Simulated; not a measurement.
**ZnIn (built on the sites of a database entry of YZn): phonon inputs changed**

Aim: a phonon run on ZnIn (built on the sites of a database entry of YZn) at the usual settings, then tests of other inputs against it.

Program: an electronic-structure code. Level of theory: DFT PBE, scalar-relativistic, plane waves, norm-conserving pseudopotentials. Results are calculated unless marked as measured.

The structure was built from a prototype and need not be the compound's stable phase.

**1. Set-up**

It takes space group Fm-3m (No. 225, cubic). Conventional cell: a = 5.734 Å, b = 5.734 Å, c = 5.734 Å, α = 90.00°, β = 90.00°, γ = 90.00°. Nearest to In lie 6 Zn at 2.87 Å. Zn has 6 In at 2.87 Å nearest. Farther neighbours are not listed.

Structure file:

```cif
data_structure
_symmetry_space_group_name_H-M 'Fm-3m'
_symmetry_Int_Tables_number 225
_cell_length_a 5.7344
_cell_length_b 5.7344
_cell_length_c 5.7344
_cell_angle_alpha 90.000
_cell_angle_beta 90.000
_cell_angle_gamma 90.000
_cell_volume 188.57
loop_
_atom_site_label
_atom_site_type_symbol
_atom_site_symmetry_multiplicity
_atom_site_Wyckoff_symbol
_atom_site_fract_x
_atom_site_fract_y
_atom_site_fract_z
_atom_site_occupancy
In1 In 4 a 0.00000 0.00000 0.00000 1
Zn1 Zn 4 b 0.50000 0.00000 0.00000 1
```

**2. Linear response at the zone centre**

The cell comes from relaxations at this level that are not shown. The zone centre is the only wavevector solved here; it holds the modes that light can see, as far as symmetry allows. No field response is asked, since the mesh shows no gap.

The input, input.yaml:

```yaml
crystal:
  lattice:
    - [0.0, 2.8672173707, 2.8672173707]
    - [2.8672173707, 0.0, 2.8672173707]
    - [2.8672173707, 2.8672173707, 0.0]
  atoms:
    - { symbol: In, position: [0.0, 0.0, 0.0] }
    - { symbol: Zn, position: [0.5, 0.5, 0.5] }
kpoints:
  mp_grid: { grid: [12, 12, 12] }
hamiltonian:
  xc: pbe
  pseudopotentials: { kind: nc }
scf:
  occupations: { method: methfessel_paxton, width: 0.2 }
output:
  eigenvalues: true
phonons:
  method: dfpt
```

The run is started by

```
$ dft run input.yaml --threads 4 --pin off --max-ram 7168MiB --backend cpu --events-out ev --progress --plain --runs-dir out
```

Numbers of over 12 decimals in the logs are rounded to 6 here.

What it wrote:

```text
Engine: dft, aarch64-unknown-linux-gnu
Pseudopotentials: kind: nc
Pseudopotential: In, nc, valence charge 13, recommended cutoff 952.398519 eV (normal), In.nc.paw
Pseudopotential: Zn, nc, valence charge 20, recommended cutoff 1142.878222 eV (normal), Zn.nc.paw
Functional definition: PBE
  parameter kappa = 0.804
  parameter beta = 0.066725
  exchange = pbe_x(kappa = kappa, mu = beta*pi^2/3)
  correlation = pbe_c(beta = beta)
Crystal: 2 atoms, lattice volume = 47.142 Å³
Basis set: ecut = 1142.878222 eV, 4111 PW (Γ), exchange–correlation on 90×90×90 points (8 copies of the dense FFT grid, shifted against one another)
Bands: 21, of which v1, the nominal top of the filled ones, is band 17 counted from 1 (16 counted from 0)
Symmetry: 48 space group operations
k-points: 163 of 1728 (irreducible under 8 space group operations, time reversal used)
Non-local potential: In, projectors of the file, l = 0: 2, l = 1: 2, l = 2: 2, l = 3: 1
Non-local potential: Zn, projectors of the file, l = 0: 2, l = 1: 2, l = 2: 2, l = 3: 1
Initial density: superposition of atomic densities (chi_scale 0.1, normalization cell, long waves kept (reshape's long-wave potential 0.00 eV rms))
Initial wavefunctions: pseudopotential atomic-orbital guess
Functional: x = pbe(κ = 0.804, μ = 0.219515), c = pbe(β = 0.066725)
SCF iter   1: F=—  HF=-7494.933498 eV  |F-HF|=—  |Δ(HF+E_count)|=         —  Δρ=2.01e-2  dr2=2.31e-1  ethr=3.10e-3  ⟨swp⟩=5.2  Hψ=14874  notcnv=0
preconditioner: auto → Kerker (q_TF=auto, 2.571 Å⁻¹)  [metal: Δε(μ)=0.090 eV  Ē_g=13.831 eV  σ=0.200 eV  W_gap=0.37  n_scr=14 (ndim 8)  ℏωp=27.0 eV  f_vac=0.000  D(μ)=0.75/eV (n_scr^D=0)]
SCF iter   2: F=—  HF=-7494.875939 eV  |F-HF|=—  |Δ(HF+E_count)|=   5.76e-2  S|Δr|=    0.00e0  Δρ=1.14e-2  dr2=7.49e-2  ethr=7.01e-4  ⟨swp⟩=1.0  Hψ=4727  notcnv=0  defer=1
SCF iter   3: F=—  HF=-7494.856807 eV  |F-HF|=—  |Δ(HF+E_count)|=   1.91e-2  S|Δr|=    0.00e0  Δρ=3.75e-3  dr2=4.98e-3  ethr=2.27e-4  ⟨swp⟩=2.1  Hψ=5033  notcnv=0  defer=2
SCF iter   4: F=—  HF=-7494.856255 eV  |F-HF|=—  |Δ(HF+E_count)|=   5.52e-4  S|Δr|=    0.00e0  Δρ=1.12e-3  dr2=5.76e-4  ethr=1.51e-5  ⟨swp⟩=2.6  Hψ=5629  notcnv=0  defer=19
SCF iter   5: F=—  HF=-7494.856272 eV  |F-HF|=—  |Δ(HF+E_count)|=   1.73e-5  S|Δr|=    0.00e0  Δρ=4.30e-4  dr2=6.53e-5  ethr=1.75e-6  ⟨swp⟩=2.9  Hψ=6221  notcnv=0  defer=19
SCF iter   6: F=—  HF=-7494.856305 eV  |F-HF|=—  |Δ(HF+E_count)|=   3.30e-5  S|Δr|=    0.00e0  Δρ=2.45e-4  dr2=1.16e-5  ethr=1.98e-7  ⟨swp⟩=2.1  Hψ=5624  notcnv=0  defer=19
SCF iter   7: F=—  HF=-7494.856303 eV  |F-HF|=—  |Δ(HF+E_count)|=   1.99e-6  S|Δr|=    0.00e0  Δρ=4.03e-5  dr2=4.50e-7  ethr=3.52e-8  ⟨swp⟩=2.2  Hψ=5924  notcnv=0  defer=19
SCF iter   8: F=—  HF=-7494.856123 eV  |F-HF|=—  |Δ(HF+E_count)|=   1.80e-4  S|Δr|=    0.00e0  Δρ=6.24e-6  dr2=1.42e-8  ethr=1.36e-9  ⟨swp⟩=3.6  Hψ=7921  notcnv=0  defer=29
SCF iter   9: F=—  HF=-7494.856123 eV  |F-HF|=—  |Δ(HF+E_count)|=   1.59e-8  S|Δr|=    0.00e0  Δρ=1.07e-6  dr2=5.21e-10  ethr=4.31e-11  ⟨swp⟩=2.7  Hψ=5988  notcnv=0  defer=29
SCF iter  10: F=—  HF=-7494.856123 eV  |F-HF|=—  |Δ(HF+E_count)|=  3.22e-10  S|Δr|=    0.00e0  Δρ=1.76e-7  dr2=1.05e-11  ethr=1.58e-12  ⟨swp⟩=2.9  Hψ=6078  notcnv=0  defer=29
SCF iter  11: F=-7494.856123 eV  HF=-7494.856123 eV  |F-HF|=2.73e-12  |Δ(HF+E_count)|=  6.37e-12  S|Δr|=    0.00e0  Δρ=3.71e-8  dr2=4.63e-13  ethr=1.00e-12  ⟨swp⟩=11.6  Hψ=22119  notcnv=0
SCF 1 converged in 11 iterations: F = -7494.856123 eV  dr2 = 4.63e-13
DFPT response loops at Γ: preconditioner auto → Kerker (q_TF=auto, 2.571 Å⁻¹) (partly filled bands, converged f_vac=0.000); β = 1.00, the filter's whole step (`scf.mixing.beta` (0.50) is not read by the response loops under this deck's `scf.mixing.preconditioner`; to damp them name `kerker` or `kerker_dos`, under which they read `scf.mixing.beta`, and type it under 1.00, their step now; both keys bind the ground state too); Broyden in place of MSR1
SCF converged after 11 iterations
Stability not checked: this state was not tested for a lower state beside it, because cold or Methfessel-Paxton smearing, or corrected tetrahedra, fill the levels in a way that the test cannot read (fill_not_monotonic; see scf.lower_state_search)
Free energy (F): -7494.856123 eV
Harris-Foulkes:  -7494.856123 eV  (|F-HF|=2.73e-12)
Internal energy: -7494.858027 eV  (E = F + TS)
E sigma→0 (E₀):  -7494.856599 eV
Entropy (-TS):   0.001904 eV (0.952 meV/atom)
Fermi energy:    10.075767 eV
--- Per-component energies (eV) ---
  E_band       = -637.324188
  E_kinetic    = 3644.184152
  E_local      = -7007.065907  (includes V_loc(G=0)·N_el)
  E_nonlocal   = -1707.418901
  E_hartree    = 2717.482552
  E_xc         = -1155.132580
  E_vxc        = -1001.988643  (∫ρ·V_xc dr)
  E_ewald      = -3986.907344
  E_smearing   = 0.001904  (= −TS)
  E_closure    = 0.000000  (closes the sum)
  Σ components = -7494.856123   (vs F -7494.856123, Δ=0.00e0)
--- Band table (eV; the first three rows and the last of 163) ---
  k-point 0: bands = [... 13 lower, 2.9555, 2.9555, 13.5528, 13.5528, 13.5528, 15.5397, 18.6064, 18.6064]
  k-point 1: bands = [... 13 lower, 2.9490, 2.9490, 12.5321, 13.5425, 13.5425, 16.1403, 17.9738, 18.7081]
  k-point 2: bands = [... 13 lower, 2.9497, 2.9497, 10.8492, 13.5354, 13.5354, 16.2712, 17.7210, 17.7210]
  k-point 162: bands = [... 13 lower, 3.0059, 6.4154, 7.0584, 8.2315, 8.2315, 16.2784, 16.4996, 18.7895]
--- Phonons (Γ-DFPT): 2 representative perturbations + reference, on 163 of 1728 k-points (Σ response iterations 7) ---
  k mesh reduced under 8 symmetry operations, with k and −k counted as one. Each operation leaves every solved perturbation unchanged. A smaller set is not used because it would not reduce the number of displacements times k-points to solve
  ASR residual: 1.137e-5 → 0.000e0 eV/Å²; symmetrization residual: 4.654e-6 eV/Å²
  ASR residual per site (eV/Å²): 1.14e-5 6.37e-6
  Γ frequencies (cm⁻¹): 0.00 0.00 0.00 123.58 123.58 123.58
  non-analytic LO–TO correction: not included (Born effective charges unavailable; polar crystals: no LO–TO splitting at Γ)
```

The job ended after 87 s (4 threads of Arm Neoverse N1, shared host; peak memory 2 GiB).

In the SCF lines HF is the Harris–Foulkes energy and dr2 the Hartree energy of the density residual, in eV; the loop may stop once dr2 is under the threshold and the program's other checks hold. Hψ counts applications of the Hamiltonian.

This step gave:

```yaml
volume_per_atom: 23.57 Å³
gap_on_the_k_mesh: 0 eV
sum_rule_residual_before_enforcement: 1.14e-5 eV/Å²
point_group: m-3m
highest_optical_mode_at_the_zone_centre_no_lo_to_term: 123.6 cm⁻¹
lowest_optical_zone_centre_mode: 123.6 cm⁻¹
```

Patterns of degenerate modes are one choice out of their space. The modes at Γ (shares of kinetic energy by element, %):

| mode | frequency (cm⁻¹) | symmetry | In % | Zn % |
| --- | --- | --- | --- | --- |
| 1 | 0.0 | acoustic | 64 | 36 |
| 2 | 0.0 | acoustic | 64 | 36 |
| 3 | 0.0 | acoustic | 64 | 36 |
| 4 | 123.6 | T1u | 36 | 64 |
| 5 | 123.6 | T1u | 36 | 64 |
| 6 | 123.6 | T1u | 36 | 64 |

Displacements in mode 5 (123.6 cm⁻¹), the largest set to 1:
```
In1  0.00  0.00 -0.57
Zn2  0.00  0.00  1.00
```

Before it was imposed, the acoustic sum rule was missed by 1.1e-5 eV/Å². Small misses are needed for a sound result but don't prove that mesh and cutoff are converged. The lowest optical mode is real, 124 cm⁻¹.

**3. Test: a key typed from memory**

The change under test: a key typed from memory. Against the base run the input also has a cap on SCF iterations.

Edit input.yaml of step 2 so:

```diff
@@ -15,2 +15,3 @@
   occupations: { method: methfessel_paxton, width: 0.2 }
+  max_iter: 50
 output:
@@ -19 +20,2 @@
   method: dfpt
+  qgrid: [2, 2, 2]
```

What it wrote:

```text
Error: YAML parse error: error: line 21 column 3: unknown field `qgrid`, expected one of method, supercell, amplitude, qpath, qmesh, interpolated_qmesh, qpoints, eigenvectors, temperatures, dr2_threshold, exx_dynamical_matrix_threshold, symmetry_images, mixed_precision, dielectric, raman, dynamical_quadrupoles, non_analytic_term, field_mesh, carrier_screening, isolated, response_accuracy, lo_to_directions, rigid_moti [...]
  --> <input>:21:3
   |
19 | phonons:
20 |   method: dfpt
21 |   qgrid: [2, 2, 2]
   |   ^ unknown field `qgrid`, expected one of method, supercell, amplitude, qpath, qmesh, interpolated_qmesh, qpoints, eigenvectors, temperatures, dr2_threshold, exx_dynamical_matrix_threshold, symmetry_images, mixed_precision, dielectric, raman, dynamical_quadrupoles, non_analytic_term, field_mesh, carrier_screening, isolated, response_accuracy, lo_to_directions, rigid_motions, displaced_sites, displacement_patterns, masses, electron_phonon_deformation_potentials, third_order, lattice_thermal_conductivity, electrical_resistivity, superconductivity, electron_phonon_force_constants, electron_occupations, carrier_mobility, self_consistent, thermal_expansion, commensurate_couplings
```

It took 0.04 s on 4 threads; peak memory 0.022 GiB.

The input was rejected at the start.

The program's message: “Error: YAML parse error: error: line 21 column 3: unknown field `qgrid`, expected one of method, supercell, amplitude, qpath, qmesh, interpolated_qmesh, qpoints, eigenvectors, temperatures, dr2_thresh …”

A key was misspelt on purpose.

**4. Test: response accuracy high**

The change under test: response accuracy high. The key sets when the response loops end. Against the base run the input also has a 2×2×2 q mesh.

input.yaml, the sections that differ from step 3:

```yaml
scf:
  occupations: { method: methfessel_paxton, width: 0.2 }
phonons:
  method: dfpt
  qmesh: [2, 2, 2]
  temperatures: { t_max: 1000, t_step: 50 }
  qpath:
    path:
      - [[0.0, 0.0, 0.0], [0.5, 0.0, 0.5], [0.625, 0.25, 0.625]]
      - [[0.375, 0.375, 0.75], [0.0, 0.0, 0.0], [0.5, 0.5, 0.5], [0.5, 0.25, 0.75], [0.5, 0.0, 0.5]]
    npoints: 10
  response_accuracy: high
# crystal, kpoints, hamiltonian, output: as in step 3
```

What it wrote:

```text
[...]
Crystal: 2 atoms, lattice volume = 47.142 Å³
Basis set: ecut = 1142.878222 eV, 4111 PW (Γ), exchange–correlation on 90×90×90 points (8 copies of the dense FFT grid, shifted against one another)
Bands: 21, of which v1, the nominal top of the filled ones, is band 17 counted from 1 (16 counted from 0)
[... 1 set-up line as in the run before ...]
k-points: 72 of 1728
[...]
SCF iter   1: F=—  HF=-7494.933473 eV  |F-HF|=—  |Δ(HF+E_count)|=         —  Δρ=2.01e-2  dr2=2.31e-1  ethr=3.10e-3  ⟨swp⟩=5.2  Hψ=6542  notcnv=0
[...]
SCF iter  11: F=-7494.856123 eV  HF=-7494.856123 eV  |F-HF|=9.09e-13  |Δ(HF+E_count)|=  4.55e-12  S|Δr|=    0.00e0  Δρ=3.65e-8  dr2=4.33e-13  ethr=1.00e-12  ⟨swp⟩=11.9  Hψ=9894  notcnv=0
SCF 1 converged in 11 iterations: F = -7494.856123 eV  dr2 = 4.33e-13
phonons: the bands overlap, so this run is a metal and interpolates without the dipole-dipole term. If the crystal is really an insulator or semiconductor, its LO-TO splitting is missing
NSCF: frozen V_eff on 72 k-points
[...]
DFPT response loops at q = (0, 0, 0) (fractional): preconditioner auto → Kerker (q_TF=auto, 2.571 Å⁻¹) (partly filled bands, converged f_vac=0.000); β = 1.00, the filter's whole step (`scf.mixing.beta` (0.50) is not read by the response loops under this deck's `scf.mixing.preconditioner`; to damp them name `kerker` or `kerker_dos`, under which they read `scf.mixing.beta`, and type it under 1.00, their step now; both keys bind the ground state too); Broyden in place of MSR1
[...]
SCF converged after 11 iterations
[...]
Free energy (F): -7494.856123 eV
[...]
Internal energy: -7494.858027 eV  (E = F + TS)
E sigma→0 (E₀):  -7494.856599 eV
Entropy (-TS):   0.001904 eV (0.952 meV/atom)
Fermi energy:    10.075767 eV
[...]
--- Band table (eV; the first three rows and the last of 72) ---
  k-point 0: bands = [... 13 lower, 2.9555, 2.9555, 13.5528, 13.5528, 13.5528, 15.5397, 18.6064, 18.6064]
  k-point 1: bands = [... 13 lower, 2.9490, 2.9490, 12.5321, 13.5425, 13.5425, 16.1403, 17.9738, 18.7081]
  k-point 2: bands = [... 13 lower, 2.9497, 2.9497, 10.8492, 13.5354, 13.5354, 16.2712, 17.7210, 17.7210]
  k-point 71: bands = [... 13 lower, 3.0059, 6.4154, 7.0584, 8.2315, 8.2315, 16.2784, 16.4996, 18.7895]
--- Phonons (Γ-DFPT): 2 representative perturbations + reference (Σ response iterations 8) ---
  ASR residual: 2.211e-5 → 0.000e0 eV/Å²; symmetrization residual: 1.175e-6 eV/Å²
  ASR residual per site (eV/Å²): 2.21e-5 7.80e-6
  Γ frequencies (cm⁻¹): 0.00 0.00 0.00 123.58 123.58 123.58
--- Phonons (arbitrary-q DFPT): 3 irreducible q on the 2×2×2 mesh ---
  q = [0.0000, 0.0000, 0.0000] (star 1, of the zone-centre solve; hermiticity 1.00e-6, symmetrization 7.33e-14): -0.00 0.00 0.00 123.58 123.58 123.58
  q = [0.0000, 0.0000, -0.5000] (star 4, 2 solved perturbations on 476 of 1728 k-point pairs; hermiticity 5.90e-12, symmetrization 9.49e-12, the responses' own estimated error 1.9e-6 eV/Å²): 68.59 68.59 82.98 91.15 91.15 102.68
  q = [0.0000, -0.5000, -0.5000] (star 3, 4 solved perturbations in 886 linear systems a pass and spin channel, the states on 280 of 1728 k-point pairs; hermiticity 3.93e-8, symmetrization 3.18e-12, the responses' own estimated error 1.6e-6 eV/Å²): -28.87 -21.13 -21.13 135.65 135.65 146.03
  sum rule: each row above includes the acoustic sum rule's correction from the zone centre's row sums; it moved no ω² by more than (0.23 cm⁻¹)²
  mesh force constants: q→R imaginary residual 7.60e-17; ASR residual 2.211e-5 → 0.000e0 eV/Å²; symmetrization residual 2.665e-15 eV/Å²
  interpolated dispersion: 62 rows × 6 modes
  density of states and harmonic sums: on the 20×20×20 q-mesh, interpolated from the force constants of a 2×2×2 supercell (no non-analytic term)
  largest difference from the sums on the solved wave vectors: F 1.85e-1 eV, S 2.33e-4 and C_V 4.83e-5 eV/K
  zero-point energy: 0.028582 eV/cell   skipped modes (ω ≤ 0): 255, of them read as no rigid motion or as one in doubt: 252 (9.469e-1 modes/cell left out, lowest -39.18 cm⁻¹)   left out of the sums: 1.58e-1 of the cell's modes: C_V's classical limit lies that fraction below 3 k_B per atom; for a crystal, a wire or a layer, F and S can be off by more, and a phonons.interpolated_qmesh denser along its periods is the remedy for the sampling
```

Wall time 7.7 min (4 threads); peak memory 3.5 GiB; 30 min of CPU time.

Numbers from this step:

* sum-rule residual before enforcement: 2.21e-5 eV/Å²
* lowest frequency on the path: -39.19 cm⁻¹
* highest frequency on the path or at a solved wavevector: 146.0 cm⁻¹
* lowest mode on the q mesh (acoustic modes at Γ apart): -28.87 cm⁻¹

Frequencies (cm⁻¹) solved at each irreducible wavevector; negative means imaginary. Frequencies by wavevector, by row:

| q in reciprocal lattice units | star | mode 1 | mode 2 | mode 3 | mode 4 | mode 5 | mode 6 |
| --- | --- | --- | --- | --- | --- | --- | --- |
| 0 0 0 | 1 | 0 | 0 | 0 | 123.6 | 123.6 | 123.6 |
| 0 0 -0.5 | 4 | 68.6 | 68.6 | 83 | 91.2 | 91.2 | 102.7 |
| 0 -0.5 -0.5 | 3 | -28.9 | -21.1 | -21.1 | 135.7 | 135.7 | 146 |

Patterns of degenerate modes are one choice out of their space. The modes at Γ (shares of kinetic energy by element, %):

(Unchanged from step 2.)

With response accuracy high the modes at Γ move by less than 0.1 cm⁻¹.

**5. Test: response accuracy low**

The change under test: response accuracy low. The key sets when the response loops end. Against the base run the input also has a 2×2×2 q mesh.

Edit input.yaml of step 4 so:

```diff
@@ -26,2 +26,2 @@
     npoints: 10
-  response_accuracy: high
+  response_accuracy: low
```

What it wrote:

```text
[...]
Crystal: 2 atoms, lattice volume = 47.142 Å³
Basis set: ecut = 1142.878222 eV, 4111 PW (Γ), exchange–correlation on 90×90×90 points (8 copies of the dense FFT grid, shifted against one another)
Bands: 21, of which v1, the nominal top of the filled ones, is band 17 counted from 1 (16 counted from 0)
[... 1 set-up line as in the run before ...]
k-points: 72 of 1728
[...]
SCF iter   1: F=—  HF=-7494.933473 eV  |F-HF|=—  |Δ(HF+E_count)|=         —  Δρ=2.01e-2  dr2=2.31e-1  ethr=3.10e-3  ⟨swp⟩=5.2  Hψ=6542  notcnv=0
[...]
SCF iter  11: F=-7494.856123 eV  HF=-7494.856123 eV  |F-HF|=9.09e-13  |Δ(HF+E_count)|=  4.55e-12  S|Δr|=    0.00e0  Δρ=3.65e-8  dr2=4.33e-13  ethr=1.00e-12  ⟨swp⟩=11.9  Hψ=9894  notcnv=0
SCF 1 converged in 11 iterations: F = -7494.856123 eV  dr2 = 4.33e-13
[...]
SCF converged after 11 iterations
[...]
Free energy (F): -7494.856123 eV
[...]
Internal energy: -7494.858027 eV  (E = F + TS)
E sigma→0 (E₀):  -7494.856599 eV
Entropy (-TS):   0.001904 eV (0.952 meV/atom)
Fermi energy:    10.075767 eV
[...]
--- Band table (eV; the first three rows and the last of 72) ---
  k-point 0: bands = [... 13 lower, 2.9555, 2.9555, 13.5528, 13.5528, 13.5528, 15.5397, 18.6064, 18.6064]
  k-point 1: bands = [... 13 lower, 2.9490, 2.9490, 12.5321, 13.5425, 13.5425, 16.1403, 17.9738, 18.7081]
  k-point 2: bands = [... 13 lower, 2.9497, 2.9497, 10.8492, 13.5354, 13.5354, 16.2712, 17.7210, 17.7210]
  k-point 71: bands = [... 13 lower, 3.0059, 6.4154, 7.0584, 8.2315, 8.2315, 16.2784, 16.4996, 18.7895]
[...]
ASR residual: 1.323e-3 → 0.000e0 eV/Å²; symmetrization residual: 1.359e-4 eV/Å²
  ASR residual per site (eV/Å²): 1.32e-3 8.19e-4
  Γ frequencies (cm⁻¹): 0.00 0.00 0.00 123.56 123.56 123.56
--- Phonons (arbitrary-q DFPT): 3 irreducible q on the 2×2×2 mesh ---
[...]
interpolated dispersion: 62 rows × 6 modes
[...]
```

It took 5.3 min on 4 threads; peak memory 3.5 GiB.

Numbers from this step:

* sum-rule residual before enforcement: 0.001323 eV/Å²
* lowest frequency on the path: -39.22 cm⁻¹
* lowest mode on the q mesh (acoustic modes at Γ apart): -28.92 cm⁻¹

Frequencies (cm⁻¹) solved at each irreducible wavevector; negative means imaginary. Frequencies by wavevector, by row:

| q in reciprocal lattice units | star | mode 1 | mode 2 | mode 3 | mode 4 | mode 5 | mode 6 |
| --- | --- | --- | --- | --- | --- | --- | --- |
| 0 0 0 | 1 | 0 | 0 | 0 | 123.6 | 123.6 | 123.6 |
| 0 0 -0.5 | 4 | 68.6 | 68.6 | 83 | 91.1 | 91.1 | 102.7 |
| 0 -0.5 -0.5 | 3 | -28.9 | -21.2 | -21.2 | 135.6 | 135.6 | 146 |

Patterns of degenerate modes are one choice out of their space. The modes at Γ (shares of kinetic energy by element, %):

(Unchanged from step 2.)

With response accuracy low the modes at Γ move by less than 0.1 cm⁻¹.

**6. What came out**

```
highest optical mode at the zone centre (no LO-TO term), base                   : 124 cm⁻¹
lowest optical zone-centre mode, base                                           : 124 cm⁻¹
highest optical mode at the zone centre (no LO-TO term), response accuracy high : 124 cm⁻¹
lowest optical zone-centre mode, response accuracy high                         : 124 cm⁻¹
highest optical mode at the zone centre (no LO-TO term), response accuracy low  : 124 cm⁻¹
lowest optical zone-centre mode, response accuracy low                          : 124 cm⁻¹
```

In words: With a key typed from memory the run was refused at the start: a misspelt key. With response accuracy high the modes at Γ move by less than 0.1 cm⁻¹. With response accuracy low the modes at Γ move by less than 0.1 cm⁻¹. With no gap, or one that is small against the smearing, the frequencies hang on the k mesh and the smearing, most of all near Kohn anomalies. The phonon runs are without spin polarisation, although the cell has an odd electron count. The starting cell was built on a prototype and not taken from a measurement, so the phase need not exist. These are harmonic frequencies at zero temperature: anharmonic shifts, linewidths and thermal expansion are left out.

[Logs are printed without paths, hosts, clocks, repeated set-up lines and the standing remarks that a program may print on its own settings, such as how far it seeks lower states.]

[Hosts, paths, dates, database ids (printed as entryN), source tags and the programs' standing remarks are cut or masked in the printed files.]
